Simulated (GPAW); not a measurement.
**zinc-blende (GaAs)₁₋ₓ(InAs)ₓ at x = 0.125: the As K absorption edge**

Aim: the As K edge in zinc-blende (GaAs)₁₋ₓ(InAs)ₓ at x = 0.125, one member of a composition series.

Program: GPAW 26.7.0. Level of theory: X-ray absorption from dipole matrix elements to empty bands, plane-wave PAW PBE. Results are calculated unless marked as measured.

This is a report of a sequence of runs, with most program output left out.

### Step 1. The structure

The cell holds 16 atoms: 7 Ga, 8 As and 1 In. Cell: a = 8.066 Å, b = 8.066 Å, c = 8.066 Å, α = 60.0°, β = 60.0°, γ = 60.0°. 16-atom zinc-blende cell, 1 of 8 Ga sites taken by In at random, lattice constants typed for the ends and interpolated (Vegard).

### Step 2. Relaxation

Bond lengths around the absorber set the edge shape, so the atoms are relaxed before any spectrum.

Input file relax.py:

```python
import numpy as np
from ase import Atoms
from ase.parallel import parprint, paropen
from gpaw import GPAW, PW, FermiDirac, Mixer, MixerDif, setup_paths
from ase.optimize import BFGS

atoms = Atoms('GaAsGaAsGaAsInAsGaAsGaAsGaAsGaAs',
    cell=[[0, 5.703625, 5.703625],
     [5.703625, 0, 5.703625],
     [5.703625, 5.703625, 0]],
    scaled_positions=[[0.00257, 0.998424, 0.999672],
     [0.12763, 0.126653, 0.126212],
     [0.999421, 0.002574, 0.499443],
     [0.126754, 0.125886, 0.625399],
     [0.999804, 0.499727, 0.99755],
     [0.1251, 0.624985, 0.12289],
     [0.998729, 0.498904, 0.499454],
     [0.125876, 0.624578, 0.625493],
     [0.496903, 0.001109, 0.001384],
     [0.627005, 0.126919, 0.125915],
     [0.499016, 0.996557, 0.50179],
     [0.627219, 0.122912, 0.624643],
     [0.499907, 0.501672, 0.999674],
     [0.624802, 0.625065, 0.126358],
     [0.498888, 0.501363, 0.501044],
     [0.62745, 0.62301, 0.624797]],
    pbc=True)
atoms.calc = GPAW(legacy_gpaw=True, mode=PW(400, force_complex_dtype=True), xc='PBE', setups={},
    kpts={'size': (3, 3, 3), 'gamma': True}, occupations=FermiDirac(0.08),
    charge=0, mixer=Mixer(0.1, 5, 50), maxiter=150,
    convergence={'density': 0.0001, 'eigenstates': 1e-6}, txt='relax.txt')
steps = []
opt = BFGS(atoms, logfile='-')
opt.attach(lambda: steps.append([atoms.get_potential_energy(), float(np.linalg.norm(atoms.get_forces(), axis=1).max())]))
done = opt.run(fmax=0.05, steps=30)
out = dict(done=bool(done), steps=steps, frac=atoms.get_scaled_positions().tolist())
import json
with paropen('out.json', 'w') as f:
    json.dump(out, f)
```

The run is started by

```
$ OMP_NUM_THREADS=1 mpirun -n 4 gpaw python relax.py
```

It took 2.9 min on 4 MPI ranks of Arm Neoverse V1, shared host; peak memory 0.33 GiB.

In 5 steps the energy fell by 287 meV (energies extrapolated to zero smearing) and the largest force to 0.040 eV/Å. Atom 16 (As; the text counts from 1, the script from 0) is among those that moved most, by 0.10 Å.

### Step 3. Ground state of the crystal

A plain self-consistent run shows whether there is a gap, which decides the set-up of the core-hole run.

Input file scf.py:

```python
import numpy as np
from ase import Atoms
from ase.parallel import parprint, paropen
from gpaw import GPAW, PW, FermiDirac, Mixer, MixerDif, setup_paths
from gpaw.test import gen
setup_paths.insert(0, '.')
gen('As', name='nch1s', xcname='PBE', corehole=(1, 0, 0), write_xml=True)
from gpaw.mpi import world
world.barrier()

atoms = Atoms('GaAsGaAsGaAsInAsGaAsGaAsGaAsGaAs',
    cell=[[0, 5.703625, 5.703625],
     [5.703625, 0, 5.703625],
     [5.703625, 5.703625, 0]],
    scaled_positions=[[0.0012807, 0.9998737, 0.0011036],
     [0.1256081, 0.1255685, 0.1256119],
     [0.9999012, 0.0010603, 0.5005645],
     [0.130594, 0.1108132, 0.630465],
     [0.9991043, 0.5003678, 0.9987482],
     [0.1299169, 0.6295305, 0.1094621],
     [0.0009843, 0.4999914, 0.4984034],
     [0.1295741, 0.6305484, 0.6283983],
     [0.5009156, 0.0009996, 0.0004184],
     [0.6263688, 0.1254436, 0.125302],
     [0.5011738, 0.9986297, 0.4999941],
     [0.6250789, 0.1242298, 0.6254578],
     [0.5002479, 0.5003935, 0.0008872],
     [0.6244616, 0.6258685, 0.125839],
     [0.500081, 0.4988034, 0.5007861],
     [0.6117611, 0.6281904, 0.6303008]],
    pbc=True)
atoms.calc = calc = GPAW(legacy_gpaw=True, mode=PW(400, force_complex_dtype=True), xc='PBE', setups={1: 'nch1s'},
    kpts={'size': (3, 3, 3), 'gamma': True}, occupations=FermiDirac(0.05),
    charge=0, mixer=Mixer(0.1, 5, 50), maxiter=150,
    convergence={'density': 0.0001, 'eigenstates': 1e-6}, txt='scf.txt')
energy = atoms.get_potential_energy() + calc.get_reference_energy()
ef = calc.get_fermi_level()
out = dict(energy=energy, fermi=ef, forces=atoms.get_forces().tolist())
parprint(f'all-electron energy {energy:.4f} eV, Fermi level {ef:.4f} eV')
ev = np.array([[calc.get_eigenvalues(k, s) for k in range(len(calc.get_ibz_k_points()))] for s in range(calc.get_number_of_spins())])
out['homo'], out['lumo'], out['counts'] = ev[ev < ef].max(), ev[ev > ef].min(), sorted(set((ev < ef).sum((0, 2)).tolist()))
out['filled'] = (ev[:, 0] < ef).sum(1).tolist()
import json
with paropen('out.json', 'w') as f:
    json.dump(out, f)
```

The run is started by

```
$ OMP_NUM_THREADS=1 mpirun -n 4 gpaw python scf.py
```

The job ended after 54 s (4 MPI ranks; peak memory 0.33 GiB; 3.6 min of CPU time).

The mesh shows a gap of only 0.34 eV, so the system is treated as a metal and the core electron is put at the Fermi level (neutral cell).

### Step 4. Reference energy of the cell

The photon energy needs a difference of total energies, so the cell and mesh of the coming hole run are first run without a hole.

Changes to scf.py since step 3:

```diff
@@ -32,3 +32,3 @@
 atoms.calc = calc = GPAW(legacy_gpaw=True, mode=PW(400, force_complex_dtype=True), xc='PBE', setups={1: 'nch1s'},
-    kpts={'size': (3, 3, 3), 'gamma': True}, occupations=FermiDirac(0.05),
+    kpts={'size': (3, 3, 3), 'gamma': True}, occupations=FermiDirac(0.1),
     charge=0, mixer=Mixer(0.1, 5, 50), maxiter=150,
```

It took 54 s on 4 MPI ranks; peak memory 0.33 GiB.

Reference energy: -1022256.938 eV with the cores included.

### Step 5. Spectrum with XCH, As atom 2

The holes are 8.1 Å apart. In GPAW the data set carries the hole's charge, so charge=0 means a charged cell and charge=-1 a neutral one. The excited electron is kept in the cell, where it fills the lowest empty states and screens the hole. After the field has converged, empty bands are computed with the density fixed and the dipole matrix elements are summed.

The absorber has 4 Ga at 2.47 Å (tetrahedral).

Input file xas.py:

```python
import numpy as np
from ase import Atoms
from ase.parallel import parprint, paropen
from gpaw import GPAW, PW, FermiDirac, Mixer, MixerDif, setup_paths
from gpaw.test import gen
setup_paths.insert(0, '.')
gen('As', name='fch1s', xcname='PBE', corehole=(1, 0, 1), write_xml=True)
from gpaw.mpi import world
world.barrier()

atoms = Atoms('GaAsGaAsGaAsInAsGaAsGaAsGaAsGaAs',
    cell=[[0, 5.703625, 5.703625],
     [5.703625, 0, 5.703625],
     [5.703625, 5.703625, 0]],
    scaled_positions=[[0.0012807, 0.9998737, 0.0011036],
     [0.1256081, 0.1255685, 0.1256119],
     [0.9999012, 0.0010603, 0.5005645],
     [0.130594, 0.1108132, 0.630465],
     [0.9991043, 0.5003678, 0.9987482],
     [0.1299169, 0.6295305, 0.1094621],
     [0.0009843, 0.4999914, 0.4984034],
     [0.1295741, 0.6305484, 0.6283983],
     [0.5009156, 0.0009996, 0.0004184],
     [0.6263688, 0.1254436, 0.125302],
     [0.5011738, 0.9986297, 0.4999941],
     [0.6250789, 0.1242298, 0.6254578],
     [0.5002479, 0.5003935, 0.0008872],
     [0.6244616, 0.6258685, 0.125839],
     [0.500081, 0.4988034, 0.5007861],
     [0.6117611, 0.6281904, 0.6303008]],
    pbc=True)
atoms.calc = calc = GPAW(legacy_gpaw=True, mode=PW(400, force_complex_dtype=True), xc='PBE', setups={1: 'fch1s'},
    kpts={'size': (3, 3, 3), 'gamma': True}, occupations=FermiDirac(0.1),
    charge=-1, mixer=Mixer(0.1, 5, 50), maxiter=150,
    convergence={'density': 0.0001, 'eigenstates': 1e-6}, txt='scf.txt')
energy = atoms.get_potential_energy() + calc.get_reference_energy()
ef = calc.get_fermi_level()
out = dict(energy=energy, fermi=ef, forces=atoms.get_forces().tolist())
parprint(f'all-electron energy {energy:.4f} eV, Fermi level {ef:.4f} eV')
ev = np.array([[calc.get_eigenvalues(k, s) for k in range(len(calc.get_ibz_k_points()))] for s in range(calc.get_number_of_spins())])
out['homo'], out['lumo'], out['counts'] = ev[ev < ef].max(), ev[ev > ef].min(), sorted(set((ev < ef).sum((0, 2)).tolist()))
out['filled'] = (ev[:, 0] < ef).sum(1).tolist()

from ase.units import Ha
from gpaw.xas import dipole_matrix_elements
nb = int(calc.get_number_of_electrons() / 2) + 190
top, nb = nb, nb + 8 + nb // 12
nscf = calc.fixed_density(kpts={'size': (4, 4, 4), 'gamma': True}, nbands=nb,
    convergence={'bands': top, 'eigenstates': 5e-3}, maxiter=60, txt='nscf.txt')
cell = atoms.cell.array
ops = [cell.T @ U.T @ np.linalg.inv(cell.T) for U in nscf.wfs.kd.symmetry.op_scc]
E = np.arange(-6, 30, 0.1)
fwhm = np.interp(E, [4, 25], [2.14, 3.5])
Y, X, zero, highest = 0, 0, 1e9, 1e9
for spin in range(nscf.get_number_of_spins()):
    wfs = nscf.wfs
    mine = wfs.bd.get_slice()  # this rank's bands
    A = dipole_matrix_elements(wfs.setups[1])
    eps = np.zeros((wfs.kd.nibzkpts, nb))
    d = np.zeros((3, A.shape[1], wfs.kd.nibzkpts, nb), complex)
    for kpt in wfs.kpt_u:
        if kpt.s == spin and 1 in kpt.P_ani:
            eps[kpt.k, mine] = kpt.eps_n * Ha
            d[:, :, kpt.k, mine] = (kpt.weight * wfs.nspins / 2) ** 0.5 * np.inner(A, kpt.P_ani[1])
    world.sum(eps)
    world.sum(d)
    T = np.einsum('amkn,bmkn->abkn', d, d.conj()).real
    T = sum(np.einsum('ai,ijkn,bj->abkn', R, T, R) for R in ops) / len(ops)
    empty = eps > ef
    zero, highest = min(zero, eps[empty].min()), min(highest, eps[:, top - 1].min())
    lines = [(eps, T, empty)] if spin == 0 else lines + [(eps, T, empty)]
for eps, T, empty in lines:
    f = np.einsum('aakn->akn', T).reshape(3, -1)
    x = eps.ravel() - zero
    w = np.interp(x, E, fwhm) / 2.35482
    g = np.exp(-0.5 * ((E[:, None] - x) / w) ** 2) / (w * (2 * np.pi) ** 0.5)
    Y = Y + (f * empty.ravel()) @ g.T
    X = X + (f * ~empty.ravel()) @ g.T
out.update(E=E.round(2).tolist(), xas=Y.tolist(), xes=X.tolist(), zero=zero, valid=highest - zero, nk=len(eps), nb=nb)
for i in range(0, len(E), 10):
    parprint(f'{E[i]:7.2f}', *(f'{v:10.3e}' for v in Y[:, i]))
import json
with paropen('out.json', 'w') as f:
    json.dump(out, f)
```

The run is started by

```
$ OMP_NUM_THREADS=1 mpirun -n 4 gpaw python xas.py
```

It took 6.8 min on 4 MPI ranks; peak memory 0.75 GiB; 27 min of CPU time.

The As K spectrum, As atom 2, excited-electron core hole (neutral cell) (energy from the lowest empty level; intensity scaled to a mean of 1 over the first 20 eV):

```csv
E (eV),intensity
-2.0,0.02
-1.4,0.11
-0.8,0.32
-0.2,0.66
0.4,1.00
1.0,1.17
1.6,1.22
2.2,1.29
2.8,1.44
3.4,1.49
4.0,1.38
4.6,1.24
5.2,1.21
5.8,1.26
6.4,1.27
7.0,1.21
7.6,1.13
8.2,1.05
8.8,0.94
9.4,0.84
10.0,0.78
10.6,0.78
11.2,0.80
11.8,0.81
12.4,0.81
13.0,0.78
13.6,0.75
14.2,0.72
14.8,0.73
15.4,0.78
16.0,0.85
16.6,0.90
17.2,0.91
17.8,0.88
18.4,0.86
19.0,0.86
19.6,0.88
20.2,0.89
20.8,0.88
21.4,0.86
22.0,0.87
22.6,0.91
23.2,0.98
23.8,1.02
24.4,1.02
25.0,0.96
25.6,0.86
26.2,0.74
```

Main maxima below 26 eV (height): 3.2 eV (1.49), 6.2 eV (1.28), 12.0 eV (0.81), 17.0 eV (0.91), 20.2 eV (0.89) and 24.2 eV (1.03). A K edge sees empty p states on the absorber.

The energy difference (zero at 11902 eV) isn't read as a photon energy: for so heavy an absorber the terms left out (the hole's spin, the functional's error) amount to tens of eV or more.

### Step 6. Reference energy of the cell

The absorbing element, whose data set is made anew, changes for the next run, so it gets a reference energy of its own.

Changes to scf.py since step 4:

```diff
@@ -6,3 +6,3 @@
 setup_paths.insert(0, '.')
-gen('As', name='nch1s', xcname='PBE', corehole=(1, 0, 0), write_xml=True)
+gen('Ga', name='nch1s', xcname='PBE', corehole=(1, 0, 0), write_xml=True)
 from gpaw.mpi import world
@@ -31,3 +31,3 @@
     pbc=True)
-atoms.calc = calc = GPAW(legacy_gpaw=True, mode=PW(400, force_complex_dtype=True), xc='PBE', setups={1: 'nch1s'},
+atoms.calc = calc = GPAW(legacy_gpaw=True, mode=PW(400, force_complex_dtype=True), xc='PBE', setups={0: 'nch1s'},
     kpts={'size': (3, 3, 3), 'gamma': True}, occupations=FermiDirac(0.1),
```

The run is started by

```
$ OMP_NUM_THREADS=1 mpirun -n 4 gpaw python scf.py
```

Wall time 54 s (4 MPI ranks); peak memory 0.33 GiB.

Reference energy: -1022256.939 eV with the cores included.

### Step 7. Spectrum with XCH, Ga atom 1

The holes are 8.1 Å apart. The excited electron is kept in the cell, where it fills the lowest empty states and screens the hole. After the field has converged, empty bands are computed with the density fixed and the dipole matrix elements are summed.

The absorber has 2 As at 2.44 Å and 2 As at 2.47 Å (tetrahedral).

Changes to xas.py since step 5:

```diff
@@ -6,3 +6,3 @@
 setup_paths.insert(0, '.')
-gen('As', name='fch1s', xcname='PBE', corehole=(1, 0, 1), write_xml=True)
+gen('Ga', name='fch1s', xcname='PBE', corehole=(1, 0, 1), write_xml=True)
 from gpaw.mpi import world
@@ -31,3 +31,3 @@
     pbc=True)
-atoms.calc = calc = GPAW(legacy_gpaw=True, mode=PW(400, force_complex_dtype=True), xc='PBE', setups={1: 'fch1s'},
+atoms.calc = calc = GPAW(legacy_gpaw=True, mode=PW(400, force_complex_dtype=True), xc='PBE', setups={0: 'fch1s'},
     kpts={'size': (3, 3, 3), 'gamma': True}, occupations=FermiDirac(0.1),
@@ -52,3 +52,3 @@
 E = np.arange(-6, 30, 0.1)
-fwhm = np.interp(E, [4, 25], [2.14, 3.5])
+fwhm = np.interp(E, [4, 25], [1.82, 3.5])
 Y, X, zero, highest = 0, 0, 1e9, 1e9
@@ -57,3 +57,3 @@
     mine = wfs.bd.get_slice()  # this rank's bands
-    A = dipole_matrix_elements(wfs.setups[1])
+    A = dipole_matrix_elements(wfs.setups[0])
     eps = np.zeros((wfs.kd.nibzkpts, nb))
@@ -61,5 +61,5 @@
     for kpt in wfs.kpt_u:
-        if kpt.s == spin and 1 in kpt.P_ani:
+        if kpt.s == spin and 0 in kpt.P_ani:
             eps[kpt.k, mine] = kpt.eps_n * Ha
-            d[:, :, kpt.k, mine] = (kpt.weight * wfs.nspins / 2) ** 0.5 * np.inner(A, kpt.P_ani[1])
+            d[:, :, kpt.k, mine] = (kpt.weight * wfs.nspins / 2) ** 0.5 * np.inner(A, kpt.P_ani[0])
     world.sum(eps)
```

The run is started by

```
$ OMP_NUM_THREADS=1 mpirun -n 4 gpaw python xas.py
```

Wall time 7 min (4 MPI ranks); peak memory 0.75 GiB.

The Ga K spectrum, Ga atom 1, excited-electron core hole (neutral cell) (energy from the lowest empty level; intensity scaled to a mean of 1 over the first 20 eV):

```csv
E (eV),isotropic,ε ∥ x,ε ∥ y
-2.0,0.00,0.00,0.00
-1.5,0.02,0.02,0.02
-1.0,0.08,0.07,0.08
-0.5,0.23,0.19,0.24
0.0,0.47,0.41,0.50
0.5,0.76,0.68,0.81
1.0,1.04,0.96,1.08
1.5,1.24,1.19,1.28
2.0,1.43,1.41,1.45
2.5,1.65,1.65,1.65
3.0,1.82,1.84,1.81
3.5,1.78,1.83,1.76
4.0,1.57,1.62,1.54
4.5,1.30,1.35,1.27
5.0,1.10,1.14,1.08
5.5,1.03,1.06,1.00
6.0,1.00,1.03,0.98
6.5,0.97,0.99,0.95
7.0,0.91,0.94,0.90
7.5,0.87,0.90,0.86
8.0,0.87,0.89,0.86
8.5,0.92,0.93,0.91
9.0,0.99,1.00,0.99
9.5,1.09,1.09,1.08
10.0,1.18,1.18,1.18
10.5,1.23,1.23,1.23
11.0,1.23,1.22,1.23
11.5,1.16,1.15,1.16
12.0,1.05,1.04,1.06
12.5,0.93,0.92,0.94
13.0,0.83,0.82,0.83
13.5,0.73,0.73,0.74
14.0,0.67,0.66,0.67
14.5,0.63,0.63,0.63
15.0,0.63,0.64,0.63
15.5,0.67,0.68,0.66
16.0,0.71,0.73,0.70
16.5,0.76,0.78,0.74
17.0,0.78,0.80,0.77
17.5,0.77,0.78,0.76
18.0,0.75,0.75,0.74
18.5,0.73,0.73,0.73
19.0,0.72,0.72,0.72
19.5,0.72,0.73,0.72
20.0,0.73,0.74,0.73
20.5,0.74,0.75,0.74
21.0,0.75,0.74,0.75
21.5,0.74,0.73,0.75
22.0,0.74,0.71,0.75
22.5,0.73,0.70,0.75
23.0,0.74,0.69,0.76
23.5,0.74,0.70,0.76
24.0,0.75,0.71,0.77
24.5,0.76,0.73,0.78
25.0,0.77,0.75,0.78
25.5,0.78,0.77,0.79
26.0,0.79,0.78,0.79
26.5,0.80,0.79,0.80
```

Main maxima below 26 eV (height): 3.2 eV (1.83), 10.8 eV (1.24) and 17.0 eV (0.78). 

The energy difference (zero at 10401 eV) isn't read as a photon energy: for so heavy an absorber the terms left out (the hole's spin, the functional's error) amount to tens of eV or more.

### Step 8. Results

```json
{"absorber and edge": "As K, atom 2 of the ground-state input (counted from 1)", "surroundings": "4 Ga at 2.47 Å (tetrahedral)", "highest intensity below 24 eV": "3.2 eV above the zero, height 1.49"}
```

In words: The As K edge of atom 2, with 4 Ga at 2.47 Å (tetrahedral), has its highest intensity of the first 24 eV at 3.2 eV above the zero, 1.5 times the mean level of the first 20 eV (Gaussian full width 2.14 eV up to 4 eV, rising linearly to 3.5 eV at 25 eV). The script folds with a Gaussian, whereas the core hole's own line is a Lorentzian, so the onset is too steep and the first peak too high. The cell shows no gap over 0.35 eV; the host's own band filling, the defect's levels or the functional may be the cause.

[Logs are printed without paths, hosts, clocks, repeated set-up lines and the standing remarks that a program may print on its own settings, such as how far it seeks lower states.]

[Hosts, paths, dates, database ids (printed as entryN), source tags and the programs' standing remarks are cut or masked in the printed files.]

[Lists of maxima count a maximum above −3 eV only where it reaches 4 % of the highest in the window and stands out from its surroundings by 2 % of it (1.5 % where it reaches 55 %); shoulders and weaker maxima are passed over, and of the rest the first, up to two pre-edge ones and the few strongest are named.]
